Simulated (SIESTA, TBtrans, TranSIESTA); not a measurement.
# Green-function transport: 7 atomic layers of AlAs(001), As-terminated, between Pd(100) leads (relaxed at zero bias, lead layers held), part 3 of 4

A study of how the conductance of 7 atomic layers of AlAs(001), As-terminated, between Pd(100) leads (relaxed at zero bias, lead layers held) changes with the level of theory. The current runs along the third cell vector; the first and last atoms are layers of the leads.

SIESTA 5.4.2, TranSIESTA 5.4.2 and TBtrans 5.4.2; PBE, numerical atomic orbitals (DZP), PseudoDojo norm-conserving files converted to PSML; other levels are named step by step (the session's first sound run).

So far. Step 4 (Self-consistent junction, 0 V): The cycle met its tolerances with 250 electrons missing, so this case is not a sound solution and its transmission is not used. The charge balance is the check that shows it. Step 5 (Self-consistent junction, 0 V, case periodic cell): Counted from each run's Fermi level, the end layer's on-site energies lie 0.013 eV from those of the bulk electrode, a small step on average.

In doubt: a PseudoDojo file used here is known to give poor structures and forces (steps 6, 7, 8), which bears on pressures, cells, forces and phonons.

### Step 6. T(E) at 0 V

This step: PBE, numerical atomic orbitals (DZP), PseudoDojo norm-conserving files converted to PSML; Hamiltonian of the periodic cell between leads' self-energies (TBtrans 5.4.2).

With the Hamiltonian fixed, the transmission follows on an energy grid along the real axis; no further self-consistency is needed.

The input, TBT.fdf:

```
TS.Voltage 0 eV
TBT.HS DEV.TSHS
%block TBT.k
  14 0 0 0.0
  0 14 0 0.0
  0 0 1 0.0
%endblock TBT.k
%block TBT.Contour.line
  from -0.62 eV to 0.62 eV
  delta 0.04 eV
  method mid-rule
%endblock TBT.Contour.line
TBT.T.Bulk true
TBT.DOS.Gf true
TBT.T.Eig 0
TBT.Elecs.Eta 0.0001 eV
%include DEV.fdf
```

The run is started by

```console
$ OMP_NUM_THREADS=1 mpirun -n 4 tbtrans TBT.fdf > periodic.tbt0.out
```

The log of the run:

```text
[set-up: chosen lines alone; mixer, timer, moment and ruler lines and repeats of a warning are left out throughout]
                           *  WELCOME TO TBtrans  *
reinit: Reading from file TBT.fdf
reinit: System Label: DEV
tbt: Number of transport k-points = 100
tbt: Electronic temperature (reference)             =  300.0000 K
tbt: No applied bias
tbt:           >> Electrodes <<
tbt: >> Left
tbt:   Chemical shift                               =    0.000000 eV
tbt:   Electronic temperature                       =  300.000000 K
tbt:   Electrode self-energy imaginary Eta          =  0.1000E-03 eV
tbt: >> Right
tbt:   Chemical shift                               =    0.000000 eV
tbt:   Electronic temperature                       =  300.000000 K
tbt:   Electrode self-energy imaginary Eta          =  0.1000E-03 eV
ts:              >> TBtrans contour <<
 Left principal cell is perfect!
 Right principal cell is perfect!
Region (17): [A]-device
  [ 9 -- 25 ]
  [ 1 -- 8 ]
  [ 9 -- 14 ]
  [ 26 -- 33 ]
  [ 19 -- 25 ]
Region (3): [TRI] device region
tbt: [memory] sum of electrode and sparse: 14.718 MB
tbt: Estimated file size of DEV.TBT.nc: 7.200 MB
[...]
Currents (ensure entire Fermi function window):
Left -> Right, V [V] / I [A]:  0.00000     V /  0.00000     A
Left -> Right, V [V] / P [W]:  0.00000     V /  0.00000     W
```

The job ended after 5 min (4 MPI ranks of Arm Neoverse V1, shared host; peak memory 0.24 GiB).

This step gave:

* transmission at the Fermi level: 0.1253
* open channels of the lead: 3.163
* conductance: 0.1216 G₀
* conductance per area: 6.07e13 S/m²

One spin. Transmission against energy, zero at the Fermi level:

energy (eV), transmission and a bar from the least value:
```
   -0.600      0.084 #########
   -0.560      0.086 #########
   -0.520      0.088 ##########
   -0.480      0.086 #########
   -0.440      0.092 ###########
   -0.400      0.095 ############
   -0.360      0.103 ##############
   -0.320      0.129 #####################
   -0.280      0.124 ####################
   -0.240      0.120 ###################
   -0.200      0.161 ##############################
   -0.160      0.155 ############################
   -0.120      0.128 #####################
   -0.080      0.151 ###########################
   -0.040      0.120 ###################
    0.000      0.125 ####################
    0.040      0.110 ################
    0.080      0.114 #################
    0.120      0.113 #################
    0.160      0.117 ##################
    0.200      0.103 ##############
    0.240      0.076 #######
    0.280      0.068 ####
    0.320      0.058 ##
    0.360      0.052 
    0.400      0.058 ##
    0.440      0.075 ######
    0.480      0.096 ############
    0.520      0.103 ##############
    0.560      0.091 ###########
    0.600      0.071 #####
```

At the mean Fermi level; k in fractions of b1, b2. Transmission by k, the first 40 of 100 rows:

```
      k1       k2    weight        t
 -0.4286        0    0.0102   0.1281
 -0.3571        0    0.0102  0.09547
 -0.2857        0    0.0102  0.05432
 -0.2143        0    0.0102   0.1611
 -0.1429        0    0.0102   0.2053
-0.07143        0    0.0102   0.4365
       0        0  0.005102   0.2981
     0.5        0  0.005102   0.1382
 -0.4286  0.07143    0.0102   0.1827
 -0.3571  0.07143    0.0102    0.145
 -0.2857  0.07143    0.0102  0.08731
 -0.2143  0.07143    0.0102   0.3098
 -0.1429  0.07143    0.0102   0.2042
-0.07143  0.07143    0.0102    0.681
       0  0.07143    0.0102   0.4037
 0.07143  0.07143    0.0102    0.681
  0.1429  0.07143    0.0102   0.2042
  0.2143  0.07143    0.0102   0.3098
  0.2857  0.07143    0.0102  0.08731
  0.3571  0.07143    0.0102    0.145
  0.4286  0.07143    0.0102   0.1827
     0.5  0.07143    0.0102    0.206
 -0.4286   0.1429    0.0102  0.01324
 -0.3571   0.1429    0.0102  0.07459
 -0.2857   0.1429    0.0102  0.05388
 -0.2143   0.1429    0.0102  0.08733
 -0.1429   0.1429    0.0102   0.7788
-0.07143   0.1429    0.0102   0.5477
       0   0.1429    0.0102   0.1941
 0.07143   0.1429    0.0102   0.5477
  0.1429   0.1429    0.0102   0.7788
  0.2143   0.1429    0.0102  0.08733
  0.2857   0.1429    0.0102  0.05388
  0.3571   0.1429    0.0102  0.07459
  0.4286   0.1429    0.0102  0.01324
     0.5   0.1429    0.0102  0.07221
 -0.4286   0.2143    0.0102  1.16e-5
 -0.3571   0.2143    0.0102  4.33e-5
 -0.2857   0.2143    0.0102  0.01481
 -0.2143   0.2143    0.0102  0.03089
```

Mulliken DOS an atom, one spin over height of the atomic layer and energy from the Fermi level.

Ten even steps from '0' (0.04 states/eV) to '9' (1.84 states/eV), each cell a mean:
```
100000000000
100000000000
100000000000
100000000000
100000000000
100000000000
110000000110
211000000111
211000000122
320000000134
520000000246
520000000357
740000000469
740000000479
840000000479
740000000467
740000000467
730000000366
730000000366
730000000355
630000000354
630000000354
```
Columns: height of the atomic layer (Å) from 8.88 to 27.2 (not evenly spaced); rows upwards: energy from the Fermi level (eV) from -0.6 to 0.6.

One spin. The open channels of the lead by energy, zero at the Fermi level:

```
energy (eV)  open channels of the lead
     -0.600                       4.65
     -0.560                       4.42
     -0.480                       4.57
     -0.440                       4.55
     -0.360                       4.65
     -0.320                       4.73
     -0.240                       4.61
     -0.200                       4.65
     -0.160                       4.95
     -0.080                       4.26
     -0.040                       3.65
      0.000                       3.16
      0.040                       2.69
      0.080                       2.27
      0.160                       1.98
      0.200                       1.68
      0.240                       1.47
      0.320                       1.19
      0.360                       1.19
      0.440                       1.31
      0.480                       1.31
      0.560                       1.29
      0.600                       1.29
```

One spin; device region. The density of states, device by energy, zero at the Fermi level; read off at these points:

```
energy (eV)  density of states, device (states/eV)
     -0.600                                   9.57
     -0.560                                   9.32
     -0.480                                   10.7
     -0.440                                   10.9
     -0.360                                   10.6
     -0.320                                   12.4
     -0.240                                   12.7
     -0.200                                   13.2
     -0.160                                   14.1
     -0.080                                   12.8
     -0.040                                   10.1
      0.000                                   9.46
      0.040                                   8.59
      0.080                                   6.75
      0.160                                   5.26
      0.200                                   4.23
      0.240                                   3.79
      0.320                                   2.41
      0.360                                   2.24
      0.440                                   2.87
      0.480                                   2.71
      0.560                                   2.53
      0.600                                   2.05
```

The conductance is 0.122 G0. By hand: With G0 = 2e²/h = 77.48 µS, G = 0.122 × 77.48 µS = 9.42 µS, a resistance of 106 kΩ a cell. Per area that is a resistance of 0.0165 Ω µm².

### Step 7. The junction at zero bias, case basis SZP, periodic cell

This step: PBE, numerical atomic orbitals (SZP), PseudoDojo norm-conserving files converted to PSML; periodic run of the junction (SIESTA 5.4.2).

Changed here: basis SZP, periodic cell. A smaller basis is cheaper as a rule and a larger one more complete; the conductance shows what that is worth. The electrode was run again at this level first.

The input, DEV.fdf:

```
SystemLabel DEV
NumberOfAtoms 33
NumberOfSpecies 3
%block ChemicalSpeciesLabel
  1 46 Pd
  2 33 As
  3 13 Al
%endblock ChemicalSpeciesLabel
LatticeConstant 1.0 Ang
%block LatticeVectors
  3.940000 0.000000 0.000000
  0.000000 3.940000 0.000000
  0.000000 0.000000 36.023043
%endblock LatticeVectors
AtomicCoordinatesFormat Ang
%block AtomicCoordinatesAndAtomicSpecies
  0.000000 0.000000 0.985000 1
  1.970000 1.970000 0.985000 1
  1.970000 0.000000 2.955000 1
  0.000000 1.970000 2.955000 1
  0.000000 0.000000 4.925000 1
  1.970000 1.970000 4.925000 1
  1.970000 0.000000 6.895000 1
  0.000000 1.970000 6.895000 1
  0.000000 0.000000 8.900222 1
  1.970000 1.970000 8.850832 1
  1.970000 -0.000000 10.825780 1
  -0.000000 1.970000 10.943877 1
  0.000000 0.000000 12.526812 2
  1.970000 -0.000000 14.065698 3
  1.970000 1.970000 15.543297 2
  0.000000 1.970000 17.026045 3
  0.000000 -0.000000 18.509163 2
  1.970000 -0.000000 19.986962 3
  1.970000 1.970000 21.526813 2
  1.970000 -0.000000 23.229038 1
  -0.000000 1.970000 23.110844 1
  0.000000 0.000000 25.203311 1
  1.970000 1.970000 25.154498 1
  1.970000 0.000000 27.148916 1
  -0.000000 1.970000 27.163213 1
  0.000000 0.000000 29.128043 1
  1.970000 1.970000 29.128043 1
  1.970000 0.000000 31.098043 1
  0.000000 1.970000 31.098043 1
  0.000000 0.000000 33.068043 1
  1.970000 1.970000 33.068043 1
  1.970000 0.000000 35.038043 1
  0.000000 1.970000 35.038043 1
%endblock AtomicCoordinatesAndAtomicSpecies
XC.Functional GGA
XC.Authors PBE
PAO.BasisSize SZP
PAO.EnergyShift 0.01 Ry
PAO.SplitNorm 0.15
Mesh.Cutoff 300 Ry
ElectronicTemperature 300 K
Spin non-polarized
MaxSCFIterations 200
SCF.MustConverge true
SCF.DM.Tolerance 0.0001
SCF.H.Tolerance 0.001 eV
SCF.Mixer.Method Pulay
SCF.Mixer.Weight 0.05
SCF.Mixer.History 10
WriteMullikenPop 1
%block kgrid.MonkhorstPack
  8 0 0 0.0
  0 8 0 0.0
  0 0 2 0.0
%endblock kgrid.MonkhorstPack
%block TS.Elecs
  Left
  Right
%endblock TS.Elecs
%block TS.Elec.Left
  HS ELEC.TSHS
  DM-init bulk
  chemical-potential Left
  semi-inf-direction -A3
  electrode-position 1
  bulk true
  Eta 0.0001 eV
  Out-of-core true
  tbt.Out-of-core false
%endblock TS.Elec.Left
%block TS.Elec.Right
  HS ELEC.TSHS
  DM-init bulk
  chemical-potential Right
  semi-inf-direction +A3
  electrode-position end -1
  bulk true
  Eta 0.0001 eV
  Out-of-core true
  tbt.Out-of-core false
%endblock TS.Elec.Right
%block TS.ChemPots
  Left
  Right
%endblock TS.ChemPots
%block TS.ChemPot.Left
  mu V/2
  contour.eq
    begin
      C-Left
      T-Left
    end
%endblock TS.ChemPot.Left
%block TS.Contour.C-Left
  part circle
  from -110.0 eV + V/2 to -10 kT + V/2
  points 40
  method g-legendre
%endblock TS.Contour.C-Left
%block TS.Contour.T-Left
  part tail
  from prev to inf
  points 10
  method g-fermi
%endblock TS.Contour.T-Left
%block TS.ChemPot.Right
  mu -V/2
  contour.eq
    begin
      C-Right
      T-Right
    end
%endblock TS.ChemPot.Right
%block TS.Contour.C-Right
  part circle
  from -110.0 eV - V/2 to -10 kT - V/2
  points 40
  method g-legendre
%endblock TS.Contour.C-Right
%block TS.Contour.T-Right
  part tail
  from prev to inf
  points 10
  method g-fermi
%endblock TS.Contour.T-Right
TS.Elecs.Neglect.Principal true
TS.Contours.Eq.Pole 2.5 eV
%block TS.Contours.nEq
  neq
%endblock TS.Contours.nEq
%block TS.Contour.nEq.neq
  part line
  from -|V|/2 - 5 kT to |V|/2 + 5 kT
  delta 0.02 eV
  method mid-rule
%endblock TS.Contour.nEq.neq
Diag.ParallelOverK true
SaveElectrostaticPotential true
DM.UseSaveDM true
SolutionMethod diagon
TS.HS.Save true
```

The run is started by

```console
$ OMP_NUM_THREADS=1 mpirun -n 4 siesta DEV.fdf > szp.scf0.out
```

The log of the run:

```text
[...]
initatomlists: Number of atoms, orbitals, and projectors:     33   421   594
siesta: k-grid: Number of k-points = 77
Attempting to read DM from file... Failed...
InitMesh: MESH = 48 x 48 x 384 = 884736
[...]
iscf     Eharris(eV)        E_KS(eV)     FreeEng(eV)     dDmax    Ef(eV) dHmax(eV)
[...]
scf:   29  -107553.085559  -107553.085559  -107553.223750  0.000045 -5.372841  0.002686
   scf:   30  -107553.085560  -107553.085560  -107553.223751  0.000021 -5.372815  0.002512
   scf:   31  -107553.085557  -107553.085558  -107553.223751  0.000030 -5.372736  0.001335
   scf:   32  -107553.085558  -107553.085558  -107553.223751  0.000021 -5.372692  0.000699
[...]
SCF Convergence by DM+H criterion
max |DM_out - DM_in|         :     0.0000214665
max |H_out - H_in|      (eV) :     0.0006990774
SCF cycle converged after 32 iterations
siesta:         Total = -107553.085558
siesta:         Fermi =      -5.372692
Job completed
```

Run time: 4.4 min. Hardware: 4 MPI ranks; peak memory 1.4 GiB.

Counted from each run's Fermi level, the end layer's on-site energies lie 0.020 eV from those of the bulk electrode, a small step on average. The largest force on an atom between the electrode layers is 0.55 eV/Å.

### Step 8. T(E) at 0 V (run 2)

This step: PBE, numerical atomic orbitals (SZP), PseudoDojo norm-conserving files converted to PSML; Hamiltonian of the periodic cell between leads' self-energies (TBtrans 5.4.2).

TBT.fdf is that of step 6.

The run is started by

```console
$ OMP_NUM_THREADS=1 mpirun -n 4 tbtrans TBT.fdf > szp.tbt0.out
```

The log of the run:

```text
[set-up: chosen lines alone; mixer, timer, moment and ruler lines and repeats of a warning are left out throughout]
                           *  WELCOME TO TBtrans  *
reinit: Reading from file TBT.fdf
reinit: System Label: DEV
tbt: Number of transport k-points = 100
tbt: Electronic temperature (reference)             =  300.0000 K
tbt: No applied bias
tbt:           >> Electrodes <<
tbt: >> Left
tbt:   Chemical shift                               =    0.000000 eV
tbt:   Electronic temperature                       =  300.000000 K
[...]
tbt:   Electronic temperature                       =  300.000000 K
tbt:   Electrode self-energy imaginary Eta          =  0.1000E-03 eV
ts:              >> TBtrans contour <<
 Left principal cell is perfect!
 Right principal cell is perfect!
Region (17): [A]-device
  [ 9 -- 25 ]
  [ 1 -- 8 ]
  [ 9 -- 14 ]
  [ 26 -- 33 ]
  [ 19 -- 25 ]
Region (3): [TRI] device region
tbt: [memory] sum of electrode and sparse: 8.982 MB
tbt: Estimated file size of DEV.TBT.nc: 5.023 MB
[...]
Currents (ensure entire Fermi function window):
Left -> Right, V [V] / I [A]:  0.00000     V /  0.00000     A
Left -> Right, V [V] / P [W]:  0.00000     V /  0.00000     W
```

Wall time 99 s (4 MPI ranks); peak memory 0.22 GiB.

One spin. The transmission by energy, zero at the Fermi level:

```
energy (eV)  transmission
     -0.600        0.0894
     -0.560        0.0911
     -0.520        0.0960
     -0.480        0.0903
     -0.440         0.104
     -0.400         0.104
     -0.360         0.110
     -0.320         0.141
     -0.280         0.129
     -0.240         0.138
     -0.200         0.152
     -0.160         0.154
     -0.120         0.138
     -0.080         0.116
     -0.040         0.118
      0.000         0.111
      0.040         0.113
      0.080         0.108
      0.120         0.104
      0.160         0.112
      0.200        0.0814
      0.240        0.0697
      0.280        0.0638
      0.320        0.0564
      0.360        0.0472
      0.400        0.0478
      0.440        0.0577
      0.480        0.0817
      0.520        0.0975
      0.560        0.0981
      0.600        0.0846
```

The conductance is 0.114 G0, 6.4 % under that of the case periodic cell. Per area that is a resistance of 0.0176 Ω µm².

### Step 9. The junction at zero bias, case functional LDA, periodic cell

This step: LDA, numerical atomic orbitals (DZP), PseudoDojo norm-conserving files converted to PSML; periodic run of the junction (SIESTA 5.4.2).

Changed here: functional LDA, periodic cell. The functional moves the levels of the channel against the Fermi level. The electrode was run again at this level first.

Changes to DEV.fdf since step 7:

```diff
@@ -50,5 +50,5 @@
 %endblock AtomicCoordinatesAndAtomicSpecies
-XC.Functional GGA
-XC.Authors PBE
-PAO.BasisSize SZP
+XC.Functional LDA
+XC.Authors PW92
+PAO.BasisSize DZP
 PAO.EnergyShift 0.01 Ry
```

The run is started by

```console
$ OMP_NUM_THREADS=1 mpirun -n 4 siesta DEV.fdf > lda.scf0.out
```

The log of the run:

```text
[...]
initatomlists: Number of atoms, orbitals, and projectors:     33   605   594
siesta: k-grid: Number of k-points = 77
Attempting to read DM from file... Failed...
InitMesh: MESH = 48 x 48 x 384 = 884736
[...]
iscf     Eharris(eV)        E_KS(eV)     FreeEng(eV)     dDmax    Ef(eV) dHmax(eV)
[...]
scf:   31  -107182.769204  -107182.769204  -107182.904362  0.000013 -5.241781  0.002146
   scf:   32  -107182.769201  -107182.769202  -107182.904363  0.000011 -5.241766  0.001348
   scf:   33  -107182.769197  -107182.769200  -107182.904363  0.000011 -5.241761  0.001082
   scf:   34  -107182.769197  -107182.769198  -107182.904363  0.000008 -5.241769  0.000699
[...]
SCF Convergence by DM+H criterion
max |DM_out - DM_in|         :     0.0000083722
max |H_out - H_in|      (eV) :     0.0006986773
SCF cycle converged after 34 iterations
siesta:         Total = -107182.769198
siesta:         Fermi =      -5.241769
Job completed
```

Wall time 11 min (4 MPI ranks); peak memory 1.6 GiB.

Counted from each run's Fermi level, the end layer's on-site energies lie 0.013 eV from those of the bulk electrode, a small step on average. The largest force on an atom between the electrode layers is 0.55 eV/Å.

### Step 10. Transmission at zero bias

This step: LDA, numerical atomic orbitals (DZP), PseudoDojo norm-conserving files converted to PSML; Hamiltonian of the periodic cell between leads' self-energies (TBtrans 5.4.2).

TBT.fdf is that of step 8.

The run is started by

```console
$ OMP_NUM_THREADS=1 mpirun -n 4 tbtrans TBT.fdf > lda.tbt0.out
```

The log of the run:

```text
[set-up: chosen lines alone; mixer, timer, moment and ruler lines and repeats of a warning are left out throughout]
                           *  WELCOME TO TBtrans  *
reinit: Reading from file TBT.fdf
reinit: System Label: DEV
tbt: Number of transport k-points = 100
tbt: Electronic temperature (reference)             =  300.0000 K
tbt: No applied bias
tbt:           >> Electrodes <<
tbt: >> Left
tbt:   Chemical shift                               =    0.000000 eV
tbt:   Electronic temperature                       =  300.000000 K
[...]
tbt:   Electronic temperature                       =  300.000000 K
tbt:   Electrode self-energy imaginary Eta          =  0.1000E-03 eV
ts:              >> TBtrans contour <<
 Left principal cell is perfect!
 Right principal cell is perfect!
Region (17): [A]-device
  [ 9 -- 25 ]
  [ 1 -- 8 ]
  [ 9 -- 14 ]
  [ 26 -- 33 ]
  [ 19 -- 25 ]
Region (3): [TRI] device region
tbt: [memory] sum of electrode and sparse: 14.229 MB
tbt: Estimated file size of DEV.TBT.nc: 7.200 MB
[...]
Currents (ensure entire Fermi function window):
Left -> Right, V [V] / I [A]:  0.00000     V /  0.00000     A
Left -> Right, V [V] / P [W]:  0.00000     V /  0.00000     W
```

Elapsed: 4.9 min, on 4 MPI ranks; peak memory 0.23 GiB.

One spin. The transmission by energy, zero at the Fermi level:

```
energy (eV)  transmission
     -0.600        0.0899
     -0.560        0.0939
     -0.520        0.0897
     -0.480        0.0890
     -0.440        0.0988
     -0.400         0.106
     -0.360         0.111
     -0.320         0.140
     -0.280         0.135
     -0.240         0.126
     -0.200         0.169
     -0.160         0.168
     -0.120         0.141
     -0.080         0.152
     -0.040         0.140
      0.000         0.151
      0.040         0.127
      0.080         0.129
      0.120         0.132
      0.160         0.134
      0.200         0.114
      0.240        0.0862
      0.280        0.0767
      0.320        0.0642
      0.360        0.0596
      0.400        0.0678
      0.440        0.0876
      0.480         0.109
      0.520         0.115
      0.560        0.0964
      0.600        0.0739
```

The conductance is 0.141 G0, 16 % over that of the case periodic cell. Per area that is a resistance of 0.0142 Ω µm².

(Continued in part 4 of 4.)

[Logs are printed without paths, hosts, clocks, repeated set-up lines and the standing remarks that a program may print on its own settings, such as how far it seeks lower states.]

[Hosts, paths, dates, database ids (printed as entryN), source tags and the programs' standing remarks are cut or masked in the printed files.]

[The hand estimate by Mott's formula is printed only where it lies within 25 % of the full integral.]
